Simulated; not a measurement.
# Metal on semiconductor: Si/CoSi2, part 2 of 2

Wanted: barrier heights, local density of states and T(E) for Si/CoSi2. The semiconductor is Si diamond(111), undoped, with its far face capped by hydrogen, and the metal is CoSi2 fluorite(111), in direct contact. After relaxation the nearest pair at the metal is Si–Si at 2.38 Å, along the normal. The common net has a side of 3.868 Å, which strains the semiconductor by +0.0 % and the metal by +2.1 %, against typed lattice constants near PBE's. The first steps treat the bulk crystals alone.

PBE DFT, plane waves, PAW files (the session's first sound run).

So far. Step 4 (Relaxing the interfaces): The largest force component on a free atom ends at 0.0066 eV/Å. At one or more of this run's solves the program warned of density in the dipole ramp over its bound, where dipole, forces and levels can be off. Step 5 (The contact's transmission, atomic planes in the …): The semiconductor's channels close between -0.30 and +0.35 eV. In the worse lead the potential repeats within 7.4 meV, which the program lets pass.

**6. The contact's transmission, atomic planes in the barrier 10, gap between the electrodes 18.16 Å**

System of this step: Si/CoSi2. The cell holds 58 atoms: 48 Si, 9 Co and 1 H. Cell: a = 3.868 Å, b = 3.868 Å, c = 102.522 Å, α = 90.0°, β = 90.0°, γ = 120.0°. Regions: left electrode, 20 atoms (20 Si); barrier, 10 atoms (10 Si); right electrode, 27 atoms (18 Si and 9 Co). Vacuum lies along c.

More semiconductor under the metal, by copies of a relaxed pair of planes.

input.yaml

```yaml
crystal:
  lattice:
    - [3.868, 0.0, 0.0]
    - [-1.934, 3.3497862618, 0.0]
    - [0.0, 0.0, 102.5215447252]
  atoms:
    - { symbol: Si, position: [0.66666667, 0.33333333, 0.1511877337] }
    - { symbol: Si, position: [0.0, 0.0, 0.158888637] }
    - { symbol: Si, position: [0.0, 0.0, 0.1819913469] }
    - { symbol: Si, position: [0.33333333, 0.66666667, 0.1896922502] }
    - { symbol: Si, position: [0.33333333, 0.66666667, 0.2127949601] }
    - { symbol: Si, position: [0.66666667, 0.33333333, 0.2204958634] }
    - { symbol: Si, position: [0.66666667, 0.33333333, 0.2435985733] }
    - { symbol: Si, position: [0.0, 0.0, 0.2512994766] }
[... 46 atom lines left out ...]
    - { symbol: Si, position: [0.33333333, 0.66666667, 0.849129349] }
    - { symbol: Co, position: [0.66666667, 0.33333333, 0.8562863432] }
    - { symbol: Si, position: [0.0, 0.0, 0.8634433373] }
    - { symbol: H, position: [0.66666667, 0.33333333, 0.1365566627] }
kpoints:
  mp_grid: { grid: [8, 8, 1] }
scf:
  occupations: { method: fermi_dirac, width: 0.1 }
  max_iter: 150
hamiltonian:
  xc: pbe
efield:
  axis: 3
  dipole_correction: true
output:
  transmission:
    kmesh: [12, 12]
    e_range: [-2.5, 2.5]
    de: 0.05
    leads: [[8, 10], [43, 46]]
  dos: { projected: true, e_range: [-6, 5], de: 0.05 }
  write_potential: true
  write_density: true
  volumetric_format: npy
```

Run with:

```bash
$ dft run input.yaml --threads 8 --pin off --max-ram 24576MiB --backend cpu --events-out ev --progress --plain --runs-dir out
```

Wall time 4.8 min (8 threads of Arm Neoverse V2, shared host); peak memory 11 GiB.

This step gave:

```yaml
free_energy: -76680.7015 eV
fermi_energy: 4.994 eV
potential_step_in_the_lower_lead: 1.4 meV
potential_step_in_the_upper_lead: 7.3 meV
work_function_upper_face: 4.959 eV
work_function_lower_face: 4.349 eV
dipole_along_the_normal: -0.04372 e·Å
dipole_s_counter_field: -0.005955 V/Å
```

One spin. The transmission, zone mean by energy, zero at the Fermi level:

energy (eV), transmission, zone mean and a bar:
```
    -2.50       0.68 ##################
    -2.35       0.56 ###############
    -2.25       0.48 #############
    -2.10       0.43 ############
    -1.95       0.47 #############
    -1.80       0.47 #############
    -1.70       0.52 ##############
    -1.55       0.52 ##############
    -1.40       0.29 ########
    -1.30       0.35 #########
    -1.15       0.18 #####
    -1.00       0.18 #####
    -0.90       0.12 ###
    -0.75       0.10 ###
    -0.60       0.04 #
    -0.45       0.04 #
    -0.35       0.00 
    -0.20       0.00 
    -0.05       0.00 
     0.00       0.00 
     0.05       0.00 
     0.20       0.00 
     0.35       0.00 
     0.45       0.00 
     0.60       0.02 
     0.75       0.03 #
     0.90       0.01 
     1.00       0.03 #
     1.15       0.05 #
     1.30       0.07 ##
     1.40       0.05 #
     1.55       0.19 #####
     1.70       0.37 ##########
     1.80       0.42 ############
     1.95       0.59 ################
     2.10       0.81 ######################
     2.25       1.00 ###########################
     2.35       1.09 ##############################
     2.50       1.10 ##############################
```

One spin. Open channels, zone mean against energy, zero at the Fermi level:

| energy (eV) | lower lead | upper lead |
| --- | --- | --- |
| -2.50 | 1.55 | 1.40 |
| -2.35 | 1.72 | 1.19 |
| -2.25 | 1.63 | 1.23 |
| -2.10 | 1.55 | 1.59 |
| -1.95 | 1.51 | 1.41 |
| -1.80 | 1.38 | 2.10 |
| -1.70 | 1.30 | 1.88 |
| -1.55 | 1.22 | 1.98 |
| -1.40 | 0.938 | 1.24 |
| -1.30 | 0.854 | 1.36 |
| -1.15 | 0.604 | 1.67 |
| -1.00 | 0.562 | 1.63 |
| -0.90 | 0.354 | 1.59 |
| -0.75 | 0.312 | 1.88 |
| -0.60 | 0.146 | 1.94 |
| -0.45 | 0.146 | 1.79 |
| -0.35 | 0.0208 | 1.79 |
| -0.20 | 0 | 1.60 |
| -0.05 | 0 | 1.35 |
| 0.00 | 0 | 1.27 |
| 0.05 | 0 | 1.27 |
| 0.20 | 0 | 1.23 |
| 0.35 | 0.0417 | 1.02 |
| 0.45 | 0.0833 | 0.986 |
| 0.60 | 0.208 | 0.986 |
| 0.75 | 0.333 | 0.736 |
| 0.90 | 0.5 | 0.639 |
| 1.00 | 0.667 | 0.597 |
| 1.15 | 0.833 | 0.597 |
| 1.30 | 1.03 | 0.556 |
| 1.40 | 1.19 | 0.569 |
| 1.55 | 1.40 | 0.799 |
| 1.70 | 1.74 | 0.924 |
| 1.80 | 1.99 | 0.965 |
| 1.95 | 2.07 | 1.30 |
| 2.10 | 2.15 | 1.47 |
| 2.25 | 2.28 | 1.62 |
| 2.35 | 1.91 | 1.92 |
| 2.50 | 1.83 | 1.83 |

Projected DOS an atom over height of the atomic layer and energy from the Fermi level. Layers: H Si Si Si Si Si Si Si Si Si Si Si Si Si Si Si Si Si Si Si Si Si Si Si Si Si Si Si Si Si Si Si Co Si Si Co Si Si Co Si Si Co Si Si Co Si Si Co Si Si Co Si Si Co Si Si Co Si; projections on atoms miss part of the total, and the computed bands can run out at the top of the range; a column is the mean of 4 neighbouring layers, the last of those left over.

Values in states/eV, 22 rows by 15 columns, each cell a mean:
```
0.05 0.06 0.06 0.06 0.06 0.06 0.05 0.05 0.04 0.04 0.04 0.04 0.05 0.07 0.05
0.24 0.24 0.26 0.25 0.26 0.25 0.25 0.29 0.27 0.28 0.29 0.28 0.27 0.35 0.34
0.41 0.46 0.46 0.47 0.45 0.47 0.46 0.48 0.44 0.50 0.51 0.49 0.51 0.49 0.45
0.61 0.71 0.76 0.74 0.75 0.74 0.74 0.62 0.40 0.37 0.34 0.35 0.33 0.28 0.27
0.44 0.49 0.46 0.48 0.46 0.46 0.49 0.48 0.28 0.28 0.28 0.26 0.32 0.38 0.34
0.52 0.60 0.60 0.59 0.60 0.60 0.59 0.54 0.45 0.52 0.54 0.53 0.51 0.45 0.33
0.40 0.64 0.62 0.61 0.62 0.63 0.61 0.44 0.41 0.41 0.41 0.44 0.41 0.38 0.50
0.16 0.29 0.28 0.28 0.28 0.27 0.28 0.23 0.16 0.15 0.15 0.14 0.14 0.17 0.52
0.05 0.14 0.15 0.15 0.15 0.15 0.13 0.16 0.19 0.16 0.14 0.16 0.14 0.15 0.35
0.00 0.01 0.01 0.02 0.02 0.01 0.02 0.19 0.35 0.24 0.26 0.29 0.27 0.27 0.52
0.01 0.01 0.02 0.02 0.02 0.02 0.02 0.11 0.52 0.46 0.48 0.57 0.47 0.48 1.00
0.08 0.13 0.14 0.15 0.14 0.14 0.14 0.22 1.03 0.76 0.74 1.09 0.75 0.68 1.18
0.23 0.35 0.35 0.34 0.34 0.35 0.35 0.35 1.72 0.88 0.90 1.60 0.88 0.95 2.48
0.45 0.63 0.61 0.61 0.61 0.61 0.63 0.51 2.20 1.26 1.24 2.23 1.23 1.24 1.91
0.57 0.67 0.67 0.69 0.68 0.68 0.68 0.64 1.07 0.61 0.61 0.99 0.64 0.61 1.28
0.60 0.72 0.73 0.72 0.72 0.73 0.73 0.71 0.75 0.55 0.55 0.75 0.56 0.54 0.87
0.51 0.61 0.60 0.60 0.60 0.60 0.59 0.57 0.63 0.59 0.59 0.72 0.57 0.61 0.66
0.47 0.61 0.60 0.59 0.59 0.60 0.61 0.54 0.81 0.94 0.94 1.07 0.94 0.92 0.61
0.57 0.46 0.49 0.48 0.49 0.49 0.46 0.44 0.71 0.54 0.54 0.54 0.55 0.51 0.32
0.12 0.16 0.16 0.16 0.15 0.15 0.15 0.24 0.40 0.38 0.37 0.36 0.38 0.36 0.21
0.10 0.15 0.15 0.14 0.15 0.15 0.15 0.22 0.28 0.27 0.28 0.25 0.27 0.30 0.17
0.15 0.21 0.20 0.22 0.21 0.22 0.21 0.24 0.25 0.27 0.26 0.23 0.26 0.26 0.16
```
Columns: height of the atomic layer (Å) from 16.1 to 88.2 (not evenly spaced); rows upwards: energy from the Fermi level (eV) from -6 to 5.

The semiconductor's channels close between -0.30 and +0.35 eV. In the worse lead the potential repeats within 7.3 meV, which the program lets pass.

**7. The first cell with another functional, cutoff 500 eV**

This step: r2SCAN DFT, plane waves, PAW files; ballistic transmission by layer matching between semi-infinite leads.

System of this step: Si/CoSi2. The cell holds 54 atoms: 44 Si, 9 Co and 1 H. Cell: a = 3.868 Å, b = 3.868 Å, c = 96.207 Å, α = 90.0°, β = 90.0°, γ = 120.0°. Regions: left electrode, 20 atoms (20 Si); barrier, 6 atoms (6 Si); right electrode, 27 atoms (18 Si and 9 Co). Vacuum lies along c.

r2SCAN opens the gap somewhat, so the first cell is run again with it to see how the barriers share the change.

input.yaml

```yaml
crystal:
  lattice:
    - [3.868, 0.0, 0.0]
    - [-1.934, 3.3497862618, 0.0]
    - [0.0, 0.0, 96.207361623]
  atoms:
    - { symbol: Si, position: [0.66666667, 0.33333333, 0.1611103323] }
    - { symbol: Si, position: [0.0, 0.0, 0.1693166534] }
    - { symbol: Si, position: [0.0, 0.0, 0.1939356167] }
    - { symbol: Si, position: [0.33333333, 0.66666667, 0.2021419378] }
    - { symbol: Si, position: [0.33333333, 0.66666667, 0.2267609012] }
    - { symbol: Si, position: [0.66666667, 0.33333333, 0.2349672223] }
    - { symbol: Si, position: [0.66666667, 0.33333333, 0.2595861856] }
    - { symbol: Si, position: [0.0, 0.0, 0.2677925067] }
[... 42 atom lines left out ...]
    - { symbol: Si, position: [0.66666667, 0.33333333, 0.8392275608] }
    - { symbol: Co, position: [0.0, 0.0, 0.8468542755] }
    - { symbol: Si, position: [0.33333333, 0.66666667, 0.8544809902] }
    - { symbol: H, position: [0.66666667, 0.33333333, 0.1455190098] }
kpoints:
  mp_grid: { grid: [8, 8, 1] }
scf:
  occupations: { method: fermi_dirac, width: 0.1 }
  max_iter: 150
hamiltonian:
  xc: r2scan
efield:
  axis: 3
  dipole_correction: true
output:
  transmission:
    kmesh: [12, 12]
    e_range: [-2.5, 2.5]
    de: 0.05
    leads: [[8, 10], [39, 42]]
  dos: { projected: true, e_range: [-6, 5], de: 0.05 }
  write_potential: true
  write_density: true
  volumetric_format: npy
```

The job ended after 6.8 min (8 threads; peak memory 14 GiB; 52 min of CPU time).

Numbers from this step:

- free energy: -74326.9932 eV
- Fermi energy: 4.859 eV
- potential step in the lower lead: 1.2 meV
- potential step in the upper lead: 8.9 meV
- work function, upper face: 5.115 eV
- work function, lower face: 4.396 eV
- dipole along the normal: -0.05152 e·Å
- dipole's counter field: -0.007479 V/Å

One spin. Transmission, zone mean against energy, zero at the Fermi level:

| energy (eV) | transmission, zone mean |
| --- | --- |
| -2.400 | 0.547 |
| -2.200 | 0.395 |
| -2.000 | 0.404 |
| -1.800 | 0.380 |
| -1.600 | 0.487 |
| -1.400 | 0.204 |
| -1.200 | 0.135 |
| -1.000 | 0.0953 |
| -0.800 | 0.0743 |
| -0.600 | 0.0381 |
| -0.400 | 0.00257 |
| -0.200 | 0 |
| 0.000 | 0 |
| 0.200 | 0 |
| 0.400 | 0 |
| 0.600 | 0.00956 |
| 0.800 | 0.0225 |
| 1.000 | 0.0108 |
| 1.200 | 0.0496 |
| 1.400 | 0.0984 |
| 1.600 | 0.0553 |
| 1.800 | 0.214 |
| 2.000 | 0.419 |
| 2.200 | 0.638 |
| 2.400 | 0.854 |

One spin. Table of open channels, zone mean by energy, zero at the Fermi level:

| energy (eV) | lower lead | upper lead |
| --- | --- | --- |
| -2.400 | 1.63 | 1.19 |
| -2.200 | 1.59 | 1.48 |
| -2.000 | 1.47 | 1.53 |
| -1.800 | 1.34 | 1.83 |
| -1.600 | 1.02 | 1.98 |
| -1.400 | 0.771 | 1.19 |
| -1.200 | 0.646 | 1.59 |
| -1.000 | 0.354 | 1.47 |
| -0.800 | 0.312 | 1.88 |
| -0.600 | 0.146 | 1.88 |
| -0.400 | 0.0208 | 1.83 |
| -0.200 | 0 | 1.52 |
| 0.000 | 0 | 1.27 |
| 0.200 | 0 | 1.23 |
| 0.400 | 0 | 0.979 |
| 0.600 | 0.125 | 0.979 |
| 0.800 | 0.333 | 0.854 |
| 1.000 | 0.5 | 0.611 |
| 1.200 | 0.75 | 0.597 |
| 1.400 | 0.917 | 0.472 |
| 1.600 | 1.32 | 0.431 |
| 1.800 | 1.49 | 0.757 |
| 2.000 | 1.99 | 0.882 |
| 2.200 | 2.11 | 1.09 |
| 2.400 | 2.30 | 1.47 |

Projected DOS an atom over height of the atomic layer and energy from the Fermi level. Layers: H Si Si Si Si Si Si Si Si Si Si Si Si Si Si Si Si Si Si Si Si Si Si Si Si Si Si Si Co Si Si Co Si Si Co Si Si Co Si Si Co Si Si Co Si Si Co Si Si Co Si Si Co Si; projections on atoms miss part of the total, and the computed bands can run out at the top of the range; a column is the mean of 4 neighbouring layers, the last of those left over.

Ten even steps from '0' (0.00 states/eV) to '9' (2.34 states/eV), each cell a mean:
```
00000000000000
11111111111111
22222221222211
22222221100111
12222221111111
22222222222211
11111111000001
01111100000002
00000000000001
00000001011112
00000001112114
00000004334324
01111116336339
12222219559558
22222224224225
22222223223223
23333222222222
12222222334332
12222223223221
11111111111111
00000001111110
00000001111110
```
Columns: height of the atomic layer (Å) from 16.1 to 81.8 (not evenly spaced); rows upwards: energy from the Fermi level (eV) from -6 to 5.

The semiconductor's channels close between -0.40 and +0.45 eV. In the worse lead the potential repeats within 8.9 meV, which the program lets pass.

**8. What came out**

| Quantity | Value |
| --- | --- |
| valence edge of the semiconductor lead against the Fermi level, 6 planes | -0.30 eV |
| conduction edge of the semiconductor lead against the Fermi level, 6 planes | +0.35 eV |
| valence edge of the semiconductor lead against the Fermi level, 10 planes | -0.30 eV |
| conduction edge of the semiconductor lead against the Fermi level, 10 planes | +0.35 eV |
| valence edge of the semiconductor lead against the Fermi level, r2SCAN | -0.40 eV |
| conduction edge of the semiconductor lead against the Fermi level, r2SCAN | +0.45 eV |

In words: The metal's Fermi level lies in the gap of the semiconductor, 0.35 eV under the first conduction channel and 0.30 eV over the last valence one, as read in the lead, away from the contact; bands can bend on the way there. The edges are read from the typed mesh and energy grid, to 0.05 eV at best. Adding 4 atomic planes to the layer under the metal moves the conduction edge by +0.00 eV, about one grid step or less. r2SCAN moves the edges to -0.40 and +0.45 eV, 0.85 eV apart on the grid against 0.65 eV. The semiconductor is undoped and only a few nanometres thick, with its far face capped by hydrogen. A semilocal functional narrows gaps, and the two barriers add up to the gap, so their sum is too small. No spin-orbit coupling, phonons, disorder or image charges enter; the interfaces are ordered, one cell wide and lattice-matched by strain. Semilocal gaps are too small, which can bring a band edge of the barrier nearer to the Fermi level than it is.

[Logs are printed without paths, hosts, clocks, repeated set-up lines and the standing remarks that a program may print on its own settings, such as how far it seeks lower states.]

[Hosts, paths, dates, database ids (printed as entryN), source tags and the programs' standing remarks are cut or masked in the printed files.]
